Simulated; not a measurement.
# Settings and their price: amorphous Si (100 atoms)

Density of this cell: 2.26 g/cm³. The cell holds 100 atoms: 100 Si. Cell: a = 12.727 Å, b = 12.727 Å, c = 12.727 Å, α = 90.0°, β = 90.0°, γ = 90.0°. 100 atoms (100 Si) placed at random at 2.26 g/cm³, melted at 2500 K for 10 ps at fixed volume with the EDIP (Justo, Bazant, Kaxiras, Bulatov and Yip, Phys. Rev. B 58, 2539 (1998)). Quenched from 2500 K to 700 K at 500 K/ps and fixed volume, annealed at 700 K for 50 ps, held 5 ps.

Geometry: as built.

Reference run: Kohn-Sham DFT, PBE, PAW (set soft_2), plane waves, cutoff 420 eV, Γ point, fermi-dirac smearing of 0.05 eV.

| Property | Result |
| --- | --- |
| r.m.s. force component | 0.7002 eV/Å |
| pressure | -0.9838 GPa |
| gap (highest filled to lowest empty level) | 0.0913 eV |
| SCF cycles | 10 |
| time | 24 s on 4 threads of Arm Neoverse V2, shared host |

In doubt: the hybrid run may have settled on a false gap or state (in some of the runs), so the values of those runs are not to be relied on; a hybrid run on one k-point (in some of the runs), which bears on gaps, levels and energies.

**Question.** The same geometry is run again with each of these changes. How far do the results move, and how long does each run take?
- functional HSE06
- functional r2SCAN (500 eV)
- functional LDA
- functional PBE0
- functional PBEsol

Differences are against the plane-wave reference (Kohn-Sham DFT, PBE, PAW (set soft_2), plane waves), whose r.m.s. force component is 0.700 eV/Å. Times are for 4 threads of Arm Neoverse V2, shared host. The reference's time includes grids, which some other runs skip.

| run | Δ force, r.m.s. (meV/Å) | share of r.m.s. force (%) | Δ pressure (GPa) | cycles | time | host memory (GiB) |
| --- | --- | --- | --- | --- | --- | --- |
| reference | - | - | - | 10 | 24 s | 2.1 |
| functional HSE06 | 119 | 17.0 | -1.64 | 32 | 6.2 min | 5.3 |
| functional r2SCAN (500 eV) | 100.0 | 14.3 | -1.15 | 12 | 66 s | 4.8 |
| functional LDA | 38.5 | 5.51 | -3.05 | 9 | 20 s | 1.9 |
| functional PBE0 | 139 | 19.9 | -1.88 | 52 | 8.5 min | 5.3 |
| functional PBEsol | 23.1 | 3.30 | -1.80 | 10 | 22 s | 2.1 |

Among the changes of functional, dispersion, potentials or spin set against this reference that can be judged, functional r2SCAN (500 eV) moves the forces most, by 100 meV/Å r.m.s. (14 %). Left aside, for changing more than the model or being in doubt: functional HSE06 (119 meV/Å) and functional PBE0 (139 meV/Å). 

[Hosts, paths, dates, database ids (printed as entryN), source tags and the programs' standing remarks are cut or masked in the printed files.]
